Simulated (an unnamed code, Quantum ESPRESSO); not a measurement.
# 1T-SbSBr, 1 layer: response to a perpendicular field, part 3 of 6

Aim: how 1T-SbSBr, 1 layer screens a field along its normal, and what the field does to its bands.

Quantum ESPRESSO 7.5; plane-wave DFT, PBE, GBRV ultrasoft pseudopotentials; geometry and cross-check by the unnamed code with PAW datasets.

So far. Step 3 (SCF with pw.x: no field): The run needed 12 iterations to bring the estimated error under 1e-09 Ry; the largest force on any atom, held or free, is 0.02 eV/Å. Step 4 (Potential by pp.x): The vacuum is flat to 0.1 meV/Å, so its level is well defined. Inside the slab the curve depends on the local part of the pseudopotentials; only the vacuum level has a meaning of its own.

### 5. Band structure: no field

A bands run reads the converged density and follows the path given under K_POINTS.

f0.bands.in reads:

```
&control
  prefix = 'f0.bands'
  outdir = './out'
  pseudo_dir = './pseudo'
  calculation = 'bands'
  tefield = .true.
  dipfield = .true.
/
&system
  ibrav = 0
  nat = 3
  ntyp = 3
  ecutwfc = 40
  ecutrho = 200
  occupations = 'smearing'
  smearing = 'fd'
  degauss = 0.004
  edir = 3
  emaxpos = 0.97
  eopreg = 0.04
  eamp = 0.0
  nbnd = 20
/
&electrons
  conv_thr = 1e-07
  mixing_beta = 0.4
  electron_maxstep = 120
  mixing_mode = 'local-TF'
/
ATOMIC_SPECIES
  Br  79.9040  br_pbe_v1.4.uspp.F.UPF
  Sb  121.7600  sb_pbe_v1.4.uspp.F.UPF
  S   32.0600  s_pbe_v1.4.uspp.F.UPF
CELL_PARAMETERS angstrom
  3.99105367204459 0.00000000000000 -0.00000000000000
  -1.99552683602230 3.45635386785778 -0.00000000000000
  -0.00000000000000 -0.00000000000000 19.80175416660000
ATOMIC_POSITIONS crystal
  Br  0.666666666667 0.333333333333 0.414809869848
  Sb  0.000000000000 -0.000000000000 0.512559010396
  S   0.333333333333 0.666666666667 0.582248153257
K_POINTS crystal_b
4
  0.0000000000 0.0000000000 0.0000000000 14
  0.5000000000 0.0000000000 0.0000000000 14
  0.3333333333 0.3333333333 0.0000000000 14
  0.0000000000 0.0000000000 0.0000000000 1
```

Launch:

```bash
$ cp -r out/f0.save out/f0.bands.save
$ cp out/f0.xml out/f0.bands.xml
$ OMP_NUM_THREADS=1 mpirun -n 4 pw.x -nk 4 -in f0.bands.in > f0.bands.out
```

What it wrote:

```text
[banner, memory and clock lines left out]
Program PWSCF v.7.5 starts

          URL

     Presently no symmetry can be used with electric field

     Atomic positions and unit cell read from directory:
     ./out/f0.bands.save/

     G-vector sticks info

     bravais-lattice index     =            0
     lattice parameter (alat)  =       7.5420  a.u.
     unit-cell volume          =    1843.3425 (a.u.)^3
     number of atoms/cell      =            3
     number of atomic types    =            3
     number of electrons       =        28.00
     number of Kohn-Sham states=           20
     kinetic-energy cutoff     =      40.0000  Ry
     charge density cutoff     =     200.0000  Ry
     Exchange-correlation=  SLA  PW   PBX  PBC
                           (   1   4   3   4   0   0   0)

     celldm(1)=   7.541998  celldm(2)=   0.000000  celldm(3)=   0.000000
     celldm(4)=   0.000000  celldm(5)=   0.000000  celldm(6)=   0.000000

     crystal axes: (cart. coord. in units of alat)
               a(1) = (   1.000000   0.000000  -0.000000 )
               a(2) = (  -0.500000   0.866025  -0.000000 )
               a(3) = (  -0.000000  -0.000000   4.961535 )

     reciprocal axes: (cart. coord. in units 2 pi/alat)
               b(1) = (  1.000000  0.577350  0.000000 )
               b(2) = (  0.000000  1.154701  0.000000 )
               b(3) = (  0.000000  0.000000  0.201551 )

     PseudoPot. # 1 for Br read from file:
     ./pseudo/br_pbe_v1.4.uspp.F.UPF
     Pseudo is Ultrasoft + core correction, Zval =  7.0
     Generated by new atomic code, or converted to UPF format
     Using radial grid of  879 points,  6 beta functions with:
                l(1) =   0
                l(2) =   0
                l(3) =   1
                l(4) =   1
                l(5) =   2
                l(6) =   2
     Q(r) pseudized with  8 coefficients,  rinner =    1.100   1.100   1.100
                                                       1.100   1.100

     PseudoPot. # 2 for Sb read from file:
     ./pseudo/sb_pbe_v1.4.uspp.F.UPF
     Pseudo is Ultrasoft + core correction, Zval = 15.0
     Generated by new atomic code, or converted to UPF format
     Using radial grid of  891 points,  6 beta functions with:
                l(1) =   0
                l(2) =   0
                l(3) =   1
                l(4) =   1
                l(5) =   2
                l(6) =   2
     Q(r) pseudized with  8 coefficients,  rinner =    1.350   1.350   1.350
                                                       1.350   1.350

     PseudoPot. # 3 for S  read from file:
     ./pseudo/s_pbe_v1.4.uspp.F.UPF
     Pseudo is Ultrasoft + core correction, Zval =  6.0
     Generated by new atomic code, or converted to UPF format
     Using radial grid of  907 points,  6 beta functions with:
                l(1) =   0
                l(2) =   0
                l(3) =   1
                l(4) =   1
                l(5) =   2
                l(6) =   2
     Q(r) pseudized with  8 coefficients,  rinner =    1.300   1.300   1.300
                                                       1.300   1.300

     atomic species   valence    mass     pseudopotential
     Br                7.00    79.90400     Br( 1.00)
     Sb               15.00   121.76000     Sb( 1.00)
     S                 6.00    32.06000     S ( 1.00)

     No symmetry found

   Cartesian axes

     site n.     atom                  positions (alat units)
         1        Br     tau(   1) = (   0.5000000   0.2886751   2.0580939  )
         2        Sb     tau(   2) = (   0.0000000   0.0000000   2.5430797  )
         3        S      tau(   3) = (  -0.0000000   0.5773503   2.8888448  )

     number of k points=    43  Fermi-Dirac smearing, width (Ry)=  0.0040
                       cart. coord. in units 2pi/alat
        k(    1) = (   0.0000000   0.0000000   0.0000000), wk =   0.0465116
        k(    2) = (   0.0357143   0.0206197   0.0000000), wk =   0.0465116
        k(    3) = (   0.0714286   0.0412393   0.0000000), wk =   0.0465116
        k(    4) = (   0.1071429   0.0618590   0.0000000), wk =   0.0465116
        k(    5) = (   0.1428571   0.0824786   0.0000000), wk =   0.0465116
        k(    6) = (   0.1785714   0.1030983   0.0000000), wk =   0.0465116
        k(    7) = (   0.2142857   0.1237179   0.0000000), wk =   0.0465116
        k(    8) = (   0.2500000   0.1443376   0.0000000), wk =   0.0465116
        k(    9) = (   0.2857143   0.1649572   0.0000000), wk =   0.0465116
        k(   10) = (   0.3214286   0.1855769   0.0000000), wk =   0.0465116
        k(   11) = (   0.3571429   0.2061965   0.0000000), wk =   0.0465116
        k(   12) = (   0.3928571   0.2268162   0.0000000), wk =   0.0465116
        k(   13) = (   0.4285714   0.2474358   0.0000000), wk =   0.0465116
        k(   14) = (   0.4642857   0.2680555   0.0000000), wk =   0.0465116
        k(   15) = (   0.5000000   0.2886751   0.0000000), wk =   0.0465116
        k(   16) = (   0.4880952   0.3092948   0.0000000), wk =   0.0465116
        k(   17) = (   0.4761905   0.3299144   0.0000000), wk =   0.0465116
        k(   18) = (   0.4642857   0.3505341   0.0000000), wk =   0.0465116
        k(   19) = (   0.4523810   0.3711537   0.0000000), wk =   0.0465116
        k(   20) = (   0.4404762   0.3917734   0.0000000), wk =   0.0465116
        k(   21) = (   0.4285714   0.4123930   0.0000000), wk =   0.0465116
        k(   22) = (   0.4166667   0.4330127   0.0000000), wk =   0.0465116
        k(   23) = (   0.4047619   0.4536324   0.0000000), wk =   0.0465116
        k(   24) = (   0.3928571   0.4742520   0.0000000), wk =   0.0465116
        k(   25) = (   0.3809524   0.4948717   0.0000000), wk =   0.0465116
        k(   26) = (   0.3690476   0.5154913   0.0000000), wk =   0.0465116
        k(   27) = (   0.3571429   0.5361110   0.0000000), wk =   0.0465116
        k(   28) = (   0.3452381   0.5567306   0.0000000), wk =   0.0465116
        k(   29) = (   0.3333333   0.5773503   0.0000000), wk =   0.0465116
        k(   30) = (   0.3095238   0.5361110   0.0000000), wk =   0.0465116
        k(   31) = (   0.2857143   0.4948717   0.0000000), wk =   0.0465116
        k(   32) = (   0.2619048   0.4536324   0.0000000), wk =   0.0465116
        k(   33) = (   0.2380952   0.4123930   0.0000000), wk =   0.0465116
        k(   34) = (   0.2142857   0.3711537   0.0000000), wk =   0.0465116
        k(   35) = (   0.1904762   0.3299144   0.0000000), wk =   0.0465116
        k(   36) = (   0.1666667   0.2886751   0.0000000), wk =   0.0465116
        k(   37) = (   0.1428571   0.2474358   0.0000000), wk =   0.0465116
        k(   38) = (   0.1190476   0.2061965   0.0000000), wk =   0.0465116
[...]
-31.6780 -31.6723 -31.6686 -31.6685 -31.6636 -16.6698 -14.7168 -11.1151
    -6.9433  -5.5949  -5.5845  -4.2781  -4.0736  -3.3505  -0.4230   0.9229
     1.1980   3.1214   4.6325   4.9866

          k = 0.4286 0.2474 0.0000 (  7858 PWs)   bands (ev):

   -31.6782 -31.6726 -31.6686 -31.6681 -31.6630 -16.6381 -14.6352 -11.2412
    -7.0216  -5.6490  -5.6123  -4.2890  -4.0930  -3.4286  -0.4239   0.9566
     1.2223   3.0611   4.9395   5.2897

          k = 0.4643 0.2681 0.0000 (  7860 PWs)   bands (ev):

   -31.6783 -31.6729 -31.6686 -31.6678 -31.6626 -16.6183 -14.5811 -11.3239
    -7.0689  -5.6818  -5.6248  -4.3000  -4.1051  -3.4750  -0.4270   0.9757
     1.2338   3.0213   5.2459   5.5784

          k = 0.5000 0.2887 0.0000 (  7850 PWs)   bands (ev):

   -31.6783 -31.6729 -31.6686 -31.6677 -31.6625 -16.6116 -14.5621 -11.3528
    -7.0848  -5.6928  -5.6282  -4.3046  -4.1092  -3.4902  -0.4285   0.9819
     1.2372   3.0074   5.4257   5.7652

          k = 0.4881 0.3093 0.0000 (  7862 PWs)   bands (ev):

   -31.6783 -31.6729 -31.6686 -31.6677 -31.6625 -16.6109 -14.5601 -11.3541
    -7.0821  -5.7394  -5.5999  -4.3050  -4.1195  -3.4749  -0.4102   0.9733
     1.2398   3.0204   5.4246   5.7684

          k = 0.4762 0.3299 0.0000 (  7864 PWs)   bands (ev):

   -31.6781 -31.6729 -31.6686 -31.6677 -31.6626 -16.6091 -14.5541 -11.3581
    -7.0743  -5.8231  -5.5694  -4.3066  -4.1480  -3.4319  -0.3563   0.9494
     1.2467   3.0592   5.4211   5.7778

          k = 0.4643 0.3505 0.0000 (  7872 PWs)   bands (ev):

   -31.6778 -31.6728 -31.6687 -31.6678 -31.6628 -16.6061 -14.5443 -11.3647
    -7.0617  -5.9217  -5.5538  -4.3125  -4.1871  -3.3682  -0.2703   0.9141
     1.2557   3.1233   5.4140   5.7925

          k = 0.4524 0.3712 0.0000 (  7874 PWs)   bands (ev):

   -31.6773 -31.6728 -31.6689 -31.6678 -31.6631 -16.6020 -14.5309 -11.3740
    -7.0452  -6.0277  -5.5537  -4.3296  -4.2235  -3.2927  -0.1572   0.8720
     1.2651   3.2119   5.4014   5.8118

          k = 0.4405 0.3918 0.0000 (  7864 PWs)   bands (ev):

   -31.6767 -31.6727 -31.6690 -31.6679 -31.6634 -16.5970 -14.5145 -11.3858
    -7.0262  -6.1340  -5.5694  -4.3650  -4.2438  -3.2141  -0.0229   0.8276
     1.2739   3.3237   5.3810   5.8351

          k = 0.4286 0.4124 0.0000 (  7864 PWs)   bands (ev):

   -31.6761 -31.6726 -31.6692 -31.6680 -31.6638 -16.5913 -14.4955 -11.4002
    -7.0069  -6.2334  -5.6008  -4.4101  -4.2506  -3.1396   0.1254   0.7848
     1.2820   3.4571   5.3505   5.8614

          k = 0.4167 0.4330 0.0000 (  7856 PWs)   bands (ev):

   -31.6753 -31.6724 -31.6694 -31.6682 -31.6642 -16.5852 -14.4746 -11.4167
    -6.9906  -6.3181  -5.6480  -4.4522  -4.2520  -3.0742   0.2797   0.7471
     1.2894   3.6098   5.3086   5.8892

          k = 0.4048 0.4536 0.0000 (  7848 PWs)   bands (ev):

   -31.6745 -31.6723 -31.6696 -31.6683 -31.6647 -16.5788 -14.4527 -11.4349
    -6.9816  -6.3805  -5.7097  -4.4846  -4.2520  -3.0214   0.4301   0.7184
     1.2970   3.7793   5.2560   5.8493

          k = 0.3929 0.4743 0.0000 (  7836 PWs)   bands (ev):

   -31.6737 -31.6721 -31.6699 -31.6685 -31.6651 -16.5725 -14.4306 -11.4541
    -6.9837  -6.4140  -5.7836  -4.5052  -4.2528  -2.9821   0.5592   0.7081
     1.3058   3.9625   5.1952   5.7667

          k = 0.3810 0.4949 0.0000 (  7836 PWs)   bands (ev):

   -31.6728 -31.6720 -31.6701 -31.6687 -31.6656 -16.5665 -14.4097 -11.4733
    -6.9969  -6.4169  -5.8662  -4.5145  -4.2551  -2.9557   0.6238   0.7502
     1.3174   4.1558   5.1299   5.6904

          k = 0.3690 0.5155 0.0000 (  7852 PWs)   bands (ev):

   -31.6720 -31.6718 -31.6703 -31.6689 -31.6661 -16.5613 -14.3911 -11.4911
    -7.0168  -6.3923  -5.9537  -4.5147  -4.2595  -2.9403   0.6320   0.8273
     1.3329   4.3542   5.0625   5.6204

          k = 0.3571 0.5361 0.0000 (  7842 PWs)   bands (ev):

   -31.6716 -31.6714 -31.6704 -31.6691 -31.6666 -16.5572 -14.3761 -11.5060
    -7.0367  -6.3465  -6.0422  -4.5092  -4.2654  -2.9331   0.6320   0.8859
     1.3508   4.5490   4.9941   5.5557

          k = 0.3452 0.5567 0.0000 (  7840 PWs)   bands (ev):

   -31.6715 -31.6711 -31.6701 -31.6694 -31.6669 -16.5545 -14.3662 -11.5163
    -7.0511  -6.2854  -6.1280  -4.5023  -4.2713  -2.9308   0.6324   0.9173
     1.3661   4.7215   4.9246   5.5016

          k = 0.3333 0.5774 0.0000 (  7836 PWs)   bands (ev):

   -31.6714 -31.6712 -31.6698 -31.6696 -31.6671 -16.5535 -14.3626 -11.5202
    -7.0563  -6.2248  -6.1968  -4.4989  -4.2740  -2.9307   0.6329   0.9262
     1.3724   4.8180   4.8723   5.4778

          k = 0.3095 0.5361 0.0000 (  7830 PWs)   bands (ev):

   -31.6716 -31.6711 -31.6704 -31.6695 -31.6665 -16.5580 -14.3788 -11.5017
    -7.0333  -6.3509  -6.0389  -4.5183  -4.2585  -2.9275   0.6258   0.9033
     1.3439   4.6632   4.8492   5.5340

          k = 0.2857 0.4949 0.0000 (  7822 PWs)   bands (ev):

   -31.6719 -31.6715 -31.6707 -31.6696 -31.6656 -16.5729 -14.4299 -11.4402
    -6.9644  -6.4490  -5.8467  -4.5689  -4.2175  -2.9126   0.5908   0.8587
     1.2670   4.4398   4.7345   5.4824

          k = 0.2619 0.4536 0.0000 (  7854 PWs)   bands (ev):

   -31.6724 -31.6720 -31.6711 -31.6695 -31.6649 -16.5994 -14.5146 -11.3329
    -6.8545  -6.4994  -5.6434  -4.6223  -4.1710  -2.8840   0.5154   0.8098
     1.1668   4.2025   4.6430   5.2834

          k = 0.2381 0.4124 0.0000 (  7868 PWs)   bands (ev):

   -31.6731 -31.6721 -31.6713 -31.6692 -31.6646 -16.6378 -14.6258 -11.1852
    -6.7128  -6.4976  -5.4382  -4.6513  -4.1332  -2.8446   0.4030   0.7488
     1.0704   3.9893   4.5764   5.0404

          k = 0.2143 0.3712 0.0000 (  7872 PWs)   bands (ev):

   -31.6737 -31.6725 -31.6712 -31.6689 -31.6648 -16.6871 -14.7536 -11.0082
    -6.5592  -6.4298  -5.2400  -4.6387  -4.1102  -2.7981   0.2637   0.6585
     0.9965   3.8173   4.4900   4.7698

          k = 0.1905 0.3299 0.0000 (  7889 PWs)   bands (ev):

   -31.6742 -31.6730 -31.6708 -31.6687 -31.6653 -16.7453 -14.8880 -10.8162
    -6.4287  -6.2648  -5.0550  -4.5811  -4.1015  -2.7474   0.1064   0.5347
     0.9402   3.6912   4.3070   4.4598

          k = 0.1667 0.2887 0.0000 (  7883 PWs)   bands (ev):

   -31.6746 -31.6736 -31.6702 -31.6688 -31.6659 -16.8092 -15.0204 -10.6244
    -6.2918  -6.0317  -4.8849  -4.4937  -4.1000  -2.6959  -0.0620   0.3877
     0.8737   3.6034   4.0627   4.2162

          k = 0.1429 0.2474 0.0000 (  7901 PWs)   bands (ev):

   -31.6749 -31.6740 -31.6698 -31.6692 -31.6664 -16.8752 -15.1443 -10.4467
    -6.1168  -5.7597  -4.7299  -4.4066  -4.0906  -2.6500  -0.2358   0.2308
     0.7651   3.5248   3.8201   4.0783

          k = 0.1190 0.2062 0.0000 (  7893 PWs)   bands (ev):

   -31.6752 -31.6743 -31.6705 -31.6687 -31.6666 -16.9392 -15.2548 -10.2938
    -5.8944  -5.4604  -4.5971  -4.3446  -4.0571  -2.6245  -0.4117   0.0794
     0.5979   3.4239   3.6083   4.0685

          k = 0.0952 0.1650 0.0000 (  7911 PWs)   bands (ev):

   -31.6755 -31.6745 -31.6718 -31.6680 -31.6666 -16.9974 -15.3488 -10.1716
    -5.6244  -5.1487  -4.5068  -4.2915  -4.0049  -2.6448  -0.5923  -0.0459
     0.3881   3.3059   3.4391   4.0969

          k = 0.0714 0.1237 0.0000 (  7907 PWs)   bands (ev):

   -31.6758 -31.6746 -31.6729 -31.6673 -31.6665 -17.0465 -15.4239 -10.0813
    -5.3179  -4.8509  -4.4733  -4.2086  -3.9562  -2.7362  -0.7897  -0.1197
     0.1820   3.1831   3.3206   3.9971

          k = 0.0476 0.0825 0.0000 (  7901 PWs)   bands (ev):

   -31.6762 -31.6746 -31.6738 -31.6668 -31.6664 -17.0836 -15.4784 -10.0207
    -5.0037  -4.6101  -4.4669  -4.0963  -3.9256  -2.8978  -1.0029  -0.1326
     0.0246   3.0731   3.2447   3.8789

          k = 0.0238 0.0412 0.0000 (  7901 PWs)   bands (ev):

   -31.6764 -31.6745 -31.6744 -31.6665 -31.6664 -17.1067 -15.5116  -9.9862
    -4.7481  -4.4676  -4.4507  -3.9795  -3.9191  -3.0764  -1.1836  -0.1113
    -0.0678   2.9967   3.2007   3.7970

          k = 0.0000 0.0000 0.0000 (  7941 PWs)   bands (ev):

   -31.6765 -31.6745 -31.6745 -31.6664 -31.6664 -17.1145 -15.5227  -9.9751
    -4.6549  -4.4237  -4.4237  -3.9251  -3.9251  -3.1614  -1.2564  -0.0977
    -0.0977   2.9692   3.1860   3.7679

     XML data file, pseudopotentials, collected wavefunctions

[key lines of the parts left out:]
Dipole field          0.0001 Ry au,
```

This step gave:

* valence top, on the run's zero: -2.625 eV
* gap by band count: 1.368 eV

Band numbers count within the set of bands kept for display. Electronic bands along the path, in eV, zero at the highest filled level of the SCF mesh; v1 is the highest filled band, c1 the lowest empty one:

```
  point     v4     v3     v2     v1    c1    c2    c3    c4
      Γ  -1.76  -1.26  -1.26  -0.50  1.41  2.56  2.56  5.63
halfway  -2.53  -1.64  -1.29  -0.17  2.12  3.27  3.41  6.04
      M  -2.97  -1.64  -1.45  -0.83  2.23  3.64  3.90  5.67
halfway  -2.99  -1.79  -1.59  -0.41  2.94  3.41  3.95  6.27
      K  -3.53  -1.84  -1.61  -0.27  3.30  3.59  4.04  7.48
halfway  -2.22  -1.83  -1.44  -0.03  2.60  3.05  3.54  6.27
      Γ  -1.76  -1.26  -1.26  -0.50  1.41  2.56  2.56  5.63
```

Along this path the valence top lies between K and Γ and the conduction bottom at Γ.

### 6. Ground state: field 0.1 V/Å

eamp is the field in Hartree atomic units (1 a.u. = 51.42 V/Å). With dipfield on, it is the field in the vacuum beside an isolated sheet. The run starts from the density of the one before.

f1.in reads:

```
&control
  prefix = 'f1'
  outdir = './out'
  pseudo_dir = './pseudo'
  calculation = 'scf'
  tprnfor = .true.
  tefield = .true.
  dipfield = .true.
/
&system
  ibrav = 0
  nat = 3
  ntyp = 3
  ecutwfc = 40
  ecutrho = 200
  occupations = 'smearing'
  smearing = 'fd'
  degauss = 0.004
  edir = 3
  emaxpos = 0.97
  eopreg = 0.04
  eamp = 0.00194469
/
&electrons
  conv_thr = 1e-09
  mixing_beta = 0.4
  electron_maxstep = 120
  mixing_mode = 'plain'
  startingpot = 'file'
/
ATOMIC_SPECIES
  Br  79.9040  br_pbe_v1.4.uspp.F.UPF
  Sb  121.7600  sb_pbe_v1.4.uspp.F.UPF
  S   32.0600  s_pbe_v1.4.uspp.F.UPF
CELL_PARAMETERS angstrom
  3.99105367204459 0.00000000000000 -0.00000000000000
  -1.99552683602230 3.45635386785778 -0.00000000000000
  -0.00000000000000 -0.00000000000000 19.80175416660000
ATOMIC_POSITIONS crystal
  Br  0.666666666667 0.333333333333 0.414809869848
  Sb  0.000000000000 -0.000000000000 0.512559010396
  S   0.333333333333 0.666666666667 0.582248153257
K_POINTS automatic
  12 12 1 0 0 0
```

Launch:

```bash
$ cp -r out/f0.save out/f1.save
$ OMP_NUM_THREADS=1 mpirun -n 4 pw.x -nk 4 -in f1.in > f1.out
```

What it wrote:

```text
[banner, memory and clock lines left out]
Program PWSCF v.7.5 starts
[...]
number of electrons       =        28.00
     number of Kohn-Sham states=           18
     kinetic-energy cutoff     =      40.0000  Ry
     charge density cutoff     =     200.0000  Ry
[...]
number of k points=    74  Fermi-Dirac smearing, width (Ry)=  0.0040
[...]
Dense  grid:    87829 G-vectors     FFT dimensions: (  36,  36, 180)
[...]
The initial density is read from file :
[...]
negative rho (up, down):  2.147E-04 0.000E+00
[...]
Starting wfcs are   17 randomized atomic wfcs +    1 random wfcs
[...]
negative rho (up, down):  2.145E-04 0.000E+00
[...]
estimated scf accuracy    <       0.01128939 Ry
[...]
negative rho (up, down):  2.146E-04 0.000E+00
[...]
estimated scf accuracy    <       0.12319938 Ry
[...]
negative rho (up, down):  2.146E-04 0.000E+00
[...]
estimated scf accuracy    <       0.00002085 Ry
[...]
negative rho (up, down):  2.147E-04 0.000E+00
[...]
estimated scf accuracy    <       0.00000671 Ry
[...]
negative rho (up, down):  2.148E-04 0.000E+00
[...]
estimated scf accuracy    <       0.00000015 Ry
[...]
negative rho (up, down):  2.149E-04 0.000E+00
[...]
estimated scf accuracy    <       0.00000003 Ry
[...]
negative rho (up, down):  2.149E-04 0.000E+00
[...]
estimated scf accuracy    <       0.00000001 Ry
[...]
negative rho (up, down):  2.149E-04 0.000E+00
[...]
estimated scf accuracy    <          1.3E-09 Ry
[...]
negative rho (up, down):  2.149E-04 0.000E+00
[...]
Computed dipole along edir(3) :
        Dipole                0.0895 Ry au,          0.2276 Debye
        Dipole field          0.0006 Ry au,
        E field amplitude [Ha a.u.]:  1.9447E-03
        Potential amp.        0.0959 Ry
        Total length         35.9231 bohr
[...]
the Fermi energy is    -1.8594 ev
!    total energy              =    -255.98305937 Ry
     estimated scf accuracy    <          1.9E-10 Ry
     smearing contrib. (-TS)   =      -0.00000002 Ry
     internal energy E=F+TS    =    -255.98305935 Ry
[...]
one-electron contribution =    -850.04013350 Ry
     hartree contribution      =     429.50259179 Ry
     xc contribution           =     -78.51493557 Ry
     ewald contribution        =     243.06971151 Ry
     electric field correction =      -0.00029358 Ry
     convergence has been achieved in   9 iterations
     negative rho (up, down):  2.149E-04 0.000E+00
[...]
Total force =     0.001163     Total SCF correction =     0.000033
[...]
```

Numbers from this step:

| Quantity | Value |
| --- | --- |
| free energy | -3482.8270 eV |
| Fermi energy | -1.859 eV |
| dipole along the normal | 0.04739 e·Å |
| valence top, on the run's zero | -2.647 eV |
| conduction bottom, on the run's zero | -1.246 eV |
| gap by band count | 1.401 eV |

The dipole goes from 0.0088 to 0.0474 e Å, 0.3854 e Å per V/Å.

### 7. Potential by pp.x

f1.pot.in reads:

```
&inputpp
  prefix = 'f1'
  outdir = './out'
  filplot = 'f1.pot.dat'
  plot_num = 11
/
```

Launch:

```bash
$ OMP_NUM_THREADS=1 mpirun -n 4 pp.x -in f1.pot.in > f1.pot.out
```

Numbers from this step:

| Item | Value |
| --- | --- |
| slope of the potential above | 0.1000 eV/Å |
| upper vacuum line continued to the top atoms, over the valence top | 6.098 eV |
| slope of the potential below | 0.09999 eV/Å |
| lower vacuum line continued to the bottom atoms, over the valence top | 6.388 eV |

The slope in the vacuum is 0.100 eV/Å for an applied 0.10 V/Å, as it should be.

[end of part 3 of 6]

[Logs are printed without paths, hosts, clocks, repeated set-up lines and the standing remarks that a program may print on its own settings, such as how far it seeks lower states.]

[Hosts, paths, dates, database ids (printed as entryN), source tags and the programs' standing remarks are cut or masked in the printed files.]

[Maps of the electrostatic potential energy from the unnamed code leave out the sawtooth potential of an applied field or a dipole correction, so their vacuum need not be flat; planar profiles and work functions include it.]
